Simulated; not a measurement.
# 1T-SrI2 monolayer in a perpendicular field, part 2 of 2

Wanted: the out-of-plane response of the 1T-SrI2 monolayer. A positive field points along +c.

Plane-wave DFT, PBE-D3(BJ), built-in PAW.

So far. Step 2 (Relaxing the slab): The lattice constant a goes from 4.522 to 4.719 Å.

### Step 3. Single point, field 0

A sawtooth potential applies the field, turning back in the middle of the vacuum. With the dipole correction the typed value is the field outside the slab. The induced dipole is small, so the SCF threshold is tight.

The cell differs from the one that the last finished run ended in (c 38.812 → 21.657 Å).

input.yaml reads:

```yaml
crystal:
  lattice:
    - [4.7193385033, 0.0, 0.0]
    - [-2.3596692517, 4.0870670329, 0.0]
    - [0.0, 0.0, 21.6569413103]
  atoms:
    - { symbol: I, position: [0.6666666667, 0.3333333333, 0.4155711497] }
    - { symbol: Sr, position: [0.0, 0.0, 0.5] }
    - { symbol: I, position: [0.3333333333, 0.6666666667, 0.5844288503] }
kpoints:
  mp_grid: { grid: [12, 12, 1] }
  band_path:
    path: [[0, 0, 0], [0.5, 0, 0], [0.33333333, 0.33333333, 0], [0, 0, 0]]
    npoints: 16
hamiltonian:
  xc: pbe
  dispersion: d3bj
scf:
  occupations: { method: fermi_dirac, width: 0.02585 }
  convergence: { dr2_threshold: 1.0e-10 }
efield:
  axis: 3
  dipole_correction: true
  ramp_position: 0.97
  ramp_width: 0.06
  amplitude: 0
output:
  dos: { projected: true, e_range: [-6, 5] }
  write_potential: true
  write_density: true
  volumetric_format: npy
  elf: true
```

Launch:

```
$ dft run input.yaml --threads 2 --pin off --max-ram 3072MiB --backend cpu --events-out ev --progress --plain --runs-dir out
```

Numbers of over 12 decimals in the logs are rounded to 6 here.

What it wrote:

```text
[...]
Crystal: 3 atoms, lattice volume = 417.725 Å³
Basis set: ecut = 420 eV, 8107 PW (Γ)
Bands: 27, of which v1, the nominal top of the filled ones, is band 22 counted from 1 (21 counted from 0)
Symmetry: 6 space group operations
k-points: 19 of 144 (time reversal used)
[...]
SCF iter   1: F=—  HF=-18575.759290 eV  |F-HF|=—  |Δ(HF+E_count)|=         —  Δρ=4.15e-4  dr2=1.39e-3  ethr=1.77e-3  p=0.000 e·Å  D=1.88e-14 V/Å  ΔV_dip=-0.00 eV  dr2_dipole=1.72e-9  V_vac-E_F(+/−)=4.73/4.73 eV  ⟨swp⟩=15.4  Hψ=3936  notcnv=0
efield: sawtooth ramp at fractional position 0.9700 (set: `efield.ramp_position`, or a place that a band, a saddle search or an elastic batch's reference lends), width 0.0600; the density the first Hamiltonian is built on has a dipole p = 0.000 e·Å; the dipole correction subtracts the counter field D = 1.88e-14 V/Å, which shifts the + side's vacuum level by -0.00 eV against the − side's; the planar-averaged density in the ramp window peaks in size at 5.5e-6 e/Å³
[...]
SCF iter   2: F=—  HF=-18575.763599 eV  |F-HF|=—  |Δ(HF+E_count)|=   4.31e-3  Δρ=3.10e-4  dr2=1.67e-3  ethr=3.16e-6  p=-0.000 e·Å  D=-1.22e-5 V/Å  ΔV_dip=0.00 eV  dr2_dipole=2.54e-9  V_vac-E_F(+/−)=4.76/4.76 eV  ⟨swp⟩=3.3  Hψ=1378  notcnv=0  defer=19
[...]
SCF iter  10: F=-18575.763787 eV  HF=-18575.763787 eV  |F-HF|=4.00e-11  |Δ(HF+E_count)|=  3.93e-10  Δρ=3.59e-8  dr2=7.85e-12  ethr=1.00e-12  p=-0.000 e·Å  D=-6.49e-8 V/Å  ΔV_dip=0.00 eV  dr2_dipole=9.21e-14  V_vac-E_F(+/−)=4.75/4.75 eV  ⟨swp⟩=10.5  Hψ=2235  notcnv=0
SCF 1 converged in 10 iterations: F = -18575.763787 eV  dr2 = 7.85e-12
[...]
NSCF: frozen V_eff on 49 k-points
efield: sawtooth ramp at fractional position 0.9700 (kept from the solve that this one continues, or follows in the run), width 0.0600; the density the first Hamiltonian is built on has a dipole p = -0.000 e·Å; the dipole correction subtracts the counter field D = -6.49e-8 V/Å, which shifts the + side's vacuum level by +0.00 eV against the − side's; the planar-averaged density in the ramp window peaks in size at 5.6e-6 e/Å³
[...]
SCF converged after 10 iterations
Free energy (F): -18575.763787 eV
[...]
Internal energy: -18575.763787 eV  (E = F + TS)
E sigma→0 (E₀):  -18575.763787 eV
Fermi energy:    -1.412937 eV
Dipole field:    D = 0.000000 V/Å  (p = 0.000001 e·Å, saw-weighted, corrected)
Work function:   Φ+ = 4.7454 eV   Φ− = 4.7454 eV
Levels:          The Fermi level and band energies are counted from a zero that moves with the ramp; work functions are not
[...]
--- Band table (eV; the first three rows and the last of 19) ---
  k-point 0: bands = [... 18 lower, -4.1431, -3.7440, -3.5164, -3.5164, 1.0938, 1.6385, 1.6385, 1.8921, ... 1 higher]
  k-point 1: bands = [... 18 lower, -4.1417, -3.6843, -3.6484, -3.5504, 1.2628, 1.5514, 1.7220, 1.9065, ... 1 higher]
  k-point 2: bands = [... 18 lower, -4.1383, -3.9551, -3.6396, -3.6287, 1.2517, 1.8218, 1.9514, 1.9894, ... 1 higher]
  k-point 18: bands = [... 18 lower, -4.6998, -4.1922, -4.0755, -4.0755, 1.9519, 2.0445, 2.0445, 3.3791, ... 1 higher]
```

Run time: 20 s. Hardware: 2 threads of Arm Neoverse V2, shared host; peak memory 0.68 GiB.

Reading the cycles: dr2 is the Hartree energy of the density residual (eV), the measure of convergence; HF is the Harris–Foulkes estimate of the energy, which meets the free energy F at convergence.

This step gave:

```
dipole along the normal            : 5.02e-7 e·Å
gap along the path                 : 4.208 eV
smallest direct gap along the path : 4.610 eV
ionisation energy, upper face      : 6.849 eV
electron affinity, upper face      : 2.641 eV
gap, the smaller of path and mesh  : 4.208 eV
```

Running mean over a fixed 2.7 Å (it still follows the layers) of the planar mean; the ramp of the sawtooth is left out. The electron's electrostatic potential energy less the Fermi level by z:

| z (Å) | electron's electrostatic potential energy less the Fermi level (eV) |
| --- | --- |
| 3 | 4.75 |
| 4 | 4.75 |
| 5 | 4.74 |
| 6 | 4.70 |
| 7 | 3.99 |
| 8 | 2.01 |
| 9 | -0.619 |
| 10 | -4.41 |
| 11 | -4.87 |
| 12 | -3.52 |
| 13 | 0.401 |
| 14 | 2.75 |
| 15 | 4.45 |
| 16 | 4.73 |
| 17 | 4.74 |
| 18 | 4.75 |

The density of states has structure finer than the step of the table below, so its rows give means over 0.25 eV, whole bins alone (the curve runs from -6 to 3.26 eV). Peaks (eV: height): -3.600: 10.8, -3.520: 13.4, -3.300: 23.0, -2.860: 18.0, -2.770: 23.3, -2.550: 14.7, -2.220: 12.6.

Table of density of states by energy, zero at the Fermi level of the run, which the smearing sets inside the gap; means over each step:

| energy (eV) | density of states (states/eV a cell) |
| --- | --- |
| -4.25 | 0 |
| -4.00 | 0.00692 |
| -3.75 | 3.41 |
| -3.50 | 4.67 |
| -3.25 | 5.98 |
| -3.00 | 3.33 |
| -2.75 | 14.6 |
| -2.50 | 8.78 |
| -2.25 | 5.49 |
| -2.00 | 0.0861 |
| -1.75 | 0 |
| -1.50 | 0 |
| -1.25 | 0 |
| -1.00 | 0 |
| -0.75 | 0 |
| -0.50 | 0 |
| -0.25 | 0 |
| 0.00 | 0 |
| 0.25 | 0 |
| 0.50 | 0 |
| 0.75 | 0 |
| 1.00 | 0 |
| 1.25 | 0 |
| 1.50 | 0 |
| 1.75 | 0 |
| 2.00 | 0.0451 |
| 2.25 | 1.85 |
| 2.50 | 2.37 |
| 2.75 | 2.93 |
| 3.00 | 1.94 |

Projected DOS per atom over height of the atomic layer and energy from the Fermi level. Layers: I Sr I from below.

Ten even steps from '0' (0.00 states/eV) to '9' (5.11 states/eV), each cell a mean:
```
000
000
000
000
000
000
000
000
000
000
000
000
000
707
909
404
313
000
000
000
000
000
```
Columns: height of the atomic layer (Å) from 9 to 12.7; rows upwards: energy from the Fermi level (eV) from -5.96 to 3.22.

The electronic bands at the labelled points (eV, zero at the Fermi level of the run, which the smearing sets inside the gap):

| point | band 19 | band 20 | band 21 | band 22 | band 23 | band 24 | band 25 | band 26 |
| --- | --- | --- | --- | --- | --- | --- | --- | --- |
| Γ | -2.73 | -2.33 | -2.10 | -2.10 | 2.51 | 3.05 | 3.05 | 3.31 |
| halfway | -2.82 | -2.72 | -2.34 | -2.25 | 2.45 | 3.47 | 3.69 | 3.69 |
| M | -2.71 | -2.69 | -2.60 | -2.55 | 2.10 | 3.94 | 3.98 | 4.52 |
| halfway | -2.88 | -2.77 | -2.65 | -2.61 | 2.53 | 3.82 | 3.91 | 4.62 |
| K | -3.29 | -2.78 | -2.66 | -2.66 | 3.36 | 3.46 | 3.46 | 4.79 |
| halfway | -2.88 | -2.77 | -2.48 | -2.27 | 2.78 | 3.03 | 3.76 | 4.02 |
| Γ | -2.73 | -2.33 | -2.10 | -2.10 | 2.51 | 3.05 | 3.05 | 3.31 |

ELF in the ca plane at fractional y = 0.000, with atoms of Sr within 0.2 Å of it. It is the smooth field of the valence electrons, not physical close to the nuclei.

Ten even steps from '0' (0.00) to '9' (0.85), each cell a mean:
```
00000000000000000000028955982000000000000000
00000000000000000001005999940010000000000000
00000000000000001234311366311343210000000000
00000000000000023577752000025777532000000000
00000000000000135788886200268888753100000000
00000000000000246788887411478888764200000000
00000000000000246788887311378888764200000000
00000000000000125678874100147887642100000000
00000000000000012456531122113565421000000000
00000000000000000122102799620122100000000000
00000000000000000000017988971000000000000000
00000000000000000000039922993000000000000000
```
Columns run along c (16.0 Å, from fractional 0.09 to 0.83 of the cell), rows up along a (4.7 Å). Atoms in or near the plane, at fractional coordinates: Sr at (0.50, 0.00).

Valence density in the ca plane at fractional y = 0.000, with atoms of Sr within 0.2 Å of it. It is the smooth field of the valence electrons, not physical close to the nuclei.

Ten steps, logarithmic in the rise over the least value, from '0' (0.0 e/Å³) to '9' (2.5 e/Å³), each cell a mean:
```
00000000000000000001147999974110000000000000
00000000000000000011235899853211000000000000
00000000000000000122223566432222100000000000
00000000000000001233333222233333210000000000
00000000000000001234443222234443210000000000
00000000000000012344443222234444321000000000
00000000000000012344443222234444311000000000
00000000000000001234433222233433210000000000
00000000000000001123333344333332110000000000
00000000000000000112224677642221100000000000
00000000000000000001136999963110000000000000
00000000000000000001147999974100000000000000
```
Columns run along c (16.0 Å, from fractional 0.09 to 0.83 of the cell), rows up along a (4.7 Å). Atoms in or near the plane, at fractional coordinates: Sr at (0.50, 0.00).

Electrostatic potential energy in the ca plane at fractional y = 0.000, with atoms of Sr within 0.2 Å of it. With pseudopotentials it is smooth inside the atoms' cores, unlike the true potential.

Ten even steps from '0' (-28 eV) to '9' (3 eV), each cell a mean:
```
99999999999999999999863000037899999999999999
99999999999999999999875200257899999999999999
99999999999999999999987655678999999999999999
99999999999999999999988877888999999999999999
99999999999999999998889988998889999999999999
99999999999999999988889999998888999999999999
99999999999999999998889999998889999999999999
99999999999999999999888888888899999999999999
99999999999999999999988766788999999999999999
99999999999999999999886422468899999999999999
99999999999999999999874000047899999999999999
99999999999999999999862000026899999999999999
```
Columns run along c (16.0 Å, from fractional 0.09 to 0.83 of the cell; values clipped at the 3rd and 97th percentile), rows up along a (4.7 Å). Atoms in or near the plane, at fractional coordinates: Sr at (0.50, 0.00).

The gap is 4.21 eV, with the valence edge 6.85 eV and the conduction edge 2.64 eV under the upper vacuum level. Spin-orbit coupling, left out in this run, matters for the bands of elements this heavy.

### Step 4. Atoms held, field 0.1 V/Å

Edit input.yaml of step 3 so:

```diff
@@ -25,5 +25,4 @@
   ramp_width: 0.06
-  amplitude: 0
+  amplitude: 0.1
 output:
-  dos: { projected: true, e_range: [-6, 5] }
   write_potential: true
@@ -31,2 +30 @@
   volumetric_format: npy
-  elf: true
```

What it wrote:

```text
[...]
Crystal: 3 atoms, lattice volume = 417.725 Å³
Basis set: ecut = 420 eV, 8107 PW (Γ)
Bands: 27, of which v1, the nominal top of the filled ones, is band 22 counted from 1 (21 counted from 0)
Symmetry: 6 space group operations
k-points: 19 of 144 (time reversal used)
[...]
k-point 0: bands = [... 18 lower, -4.1458, -3.7433, -3.5147, -3.5147, 1.0889, 1.6380, 1.6380, 1.8831, ... 1 higher]
  k-point 1: bands = [... 18 lower, -4.1446, -3.6854, -3.6451, -3.5486, 1.2574, 1.5502, 1.7215, 1.8985, ... 1 higher]
  k-point 2: bands = [... 18 lower, -4.1416, -3.9526, -3.6373, -3.6280, 1.2505, 1.8082, 1.9509, 1.9877, ... 1 higher]
  k-point 18: bands = [... 18 lower, -4.6716, -4.1905, -4.1083, -4.0418, 1.9508, 2.0423, 2.0454, 3.3495, ... 1 higher]
[key lines of the parts left out:]
SCF converged after 10 iterations
Free energy (F): -18575.766482 eV
Fermi energy:    -1.412441 eV
Dipole field:    D = 0.023351 V/Å  (p = 0.053907 e·Å, saw-weighted, corrected)
```

Wall time 19 s (2 threads); peak memory 0.63 GiB; 38 s of CPU time.

The dipole is 0.0539 e·Å, and the gap 4.205 eV.

### Step 5. Single point, field -0.1 V/Å

Edit input.yaml of step 4 so:

```diff
@@ -25,3 +25,3 @@
   ramp_width: 0.06
-  amplitude: 0.1
+  amplitude: -0.1
 output:
```

What it wrote:

```text
[...]
Crystal: 3 atoms, lattice volume = 417.725 Å³
Basis set: ecut = 420 eV, 8107 PW (Γ)
Bands: 27, of which v1, the nominal top of the filled ones, is band 22 counted from 1 (21 counted from 0)
Symmetry: 6 space group operations
k-points: 19 of 144 (time reversal used)
[...]
k-point 0: bands = [... 18 lower, -4.1458, -3.7433, -3.5147, -3.5147, 1.0889, 1.6380, 1.6380, 1.8831, ... 1 higher]
  k-point 1: bands = [... 18 lower, -4.1446, -3.6854, -3.6451, -3.5486, 1.2574, 1.5502, 1.7215, 1.8985, ... 1 higher]
  k-point 2: bands = [... 18 lower, -4.1416, -3.9526, -3.6373, -3.6280, 1.2505, 1.8082, 1.9509, 1.9877, ... 1 higher]
  k-point 18: bands = [... 18 lower, -4.6716, -4.1905, -4.1083, -4.0418, 1.9508, 2.0423, 2.0454, 3.3495, ... 1 higher]
[key lines of the parts left out:]
SCF converged after 10 iterations
Free energy (F): -18575.766482 eV
Fermi energy:    -1.412441 eV
Dipole field:    D = -0.023351 V/Å  (p = -0.053907 e·Å, saw-weighted, corrected)
```

It took 19 s on 2 threads; peak memory 0.63 GiB.

The dipole is -0.0539 e·Å, and the gap 4.205 eV.

### Step 6. Response, atoms held

This step: plane-wave DFT, PBE-D3(BJ), built-in PAW; response to a field along the normal, atoms held.

The dipoles give the slope, and the difference of two potentials shows where the field is screened.

This step gave:

- equivalent conductor thickness p/(ε₀AE): 5.057 Å
- distance between the outer atoms: 3.657 Å

Table of dipole of the cell by applied field:

| applied field (V/Å) | dipole of the cell (e·Å) |
| --- | --- |
| -0.1000 | -0.0539 |
| 0.0000 | 5.0e-7 |
| 0.1000 | 0.0539 |

Local field over the applied field, running mean. From the potentials at -0.1 and 0.1 V/Å; running mean over 2.5 Å. The local field over applied field by z:

| z (Å) | local field over applied field |
| --- | --- |
| 4.5 | 0.999 |
| 5.0 | 0.996 |
| 5.5 | 0.988 |
| 6.0 | 0.965 |
| 6.5 | 0.909 |
| 7.0 | 0.800 |
| 7.5 | 0.652 |
| 8.0 | 0.489 |
| 8.5 | 0.341 |
| 9.0 | 0.240 |
| 9.5 | 0.210 |
| 10.0 | 0.226 |
| 10.5 | 0.247 |
| 11.0 | 0.249 |
| 11.5 | 0.234 |
| 12.0 | 0.213 |
| 12.5 | 0.224 |
| 13.0 | 0.302 |
| 13.5 | 0.439 |
| 14.0 | 0.601 |
| 14.5 | 0.757 |
| 15.0 | 0.881 |
| 15.5 | 0.952 |
| 16.0 | 0.983 |
| 16.5 | 0.994 |
| 17.0 | 0.998 |
| 17.5 | 0.999 |

Electrons, planar mean, per unit field. Table of induced electron density by z:

| z (Å) | induced electron density (e/Å³ per V/Å) |
| --- | --- |
| 4.5 | 4.6e-6 |
| 5.0 | 1.6e-5 |
| 5.5 | 5.2e-5 |
| 6.0 | 1.6e-4 |
| 6.5 | 4.6e-4 |
| 7.0 | 0.00121 |
| 7.5 | 0.00253 |
| 8.0 | 0.00313 |
| 8.5 | 0.00150 |
| 9.0 | 5.4e-4 |
| 9.5 | -3.3e-4 |
| 10.0 | -0.00121 |
| 10.5 | -7.4e-4 |
| 11.0 | 4.0e-4 |
| 11.5 | 0.00124 |
| 12.0 | 5.2e-4 |
| 12.5 | 5.7e-6 |
| 13.0 | -0.00132 |
| 13.5 | -0.00273 |
| 14.0 | -0.00293 |
| 14.5 | -0.00157 |
| 15.0 | -6.4e-4 |
| 15.5 | -2.3e-4 |
| 16.0 | -7.5e-5 |
| 16.5 | -2.3e-5 |
| 17.0 | -6.8e-6 |
| 17.5 | -1.9e-6 |

The smaller of the gaps on the path and on the k-mesh, counted as 0 under 0.03 eV; in a wide-gap layer a fall can come from a state in the tilted vacuum. The gap stays at 4.21 eV for applied field from -0.1 to 0.1 V/Å.

By hand: between -0.1 and 0.1 V/Å the dipole changes by 0.1078 e·Å, a slope of 0.5391 e·Å²/V. A perfect conductor of thickness t has p = ε₀AEt, so t = 180.95 × 0.5391 / 19.288 = 5.06 Å (e/ε₀ = 180.95 V·Å, A in Å²).

The induced dipole is that of a conductor 5.06 Å thick.

### Step 7. Outcome

```
gap without field                          : 4.21 eV
ionisation energy, upper face              : 6.85 eV
electron affinity, upper face              : 2.64 eV
equivalent conductor thickness, atoms held : 5.06 Å
```

**Reading.** The induced dipole equals that of a perfect conductor 5.06 Å thick, while the outer atoms lie 3.66 Å apart; an out-of-plane ε follows only once a thickness t is chosen, by 1 − 1/ε = 5.06 Å / t. The gap stays within 0.01 eV of 4.21 eV over the fields run, up to 0.1 V/Å in size. Semilocal functionals give gaps that are too small, and excitons are not included. Spin-orbit coupling is left out, which matters for the bands of elements this heavy.

[Logs are printed without paths, hosts, clocks, repeated set-up lines and the standing remarks that a program may print on its own settings, such as how far it seeks lower states.]

[Hosts, paths, dates, database ids (printed as entryN), source tags and the programs' standing remarks are cut or masked in the printed files.]

[Maps of the electrostatic potential energy from the program leave out the sawtooth potential of an applied field or a dipole correction, so their vacuum need not be flat; planar profiles and work functions include it.]
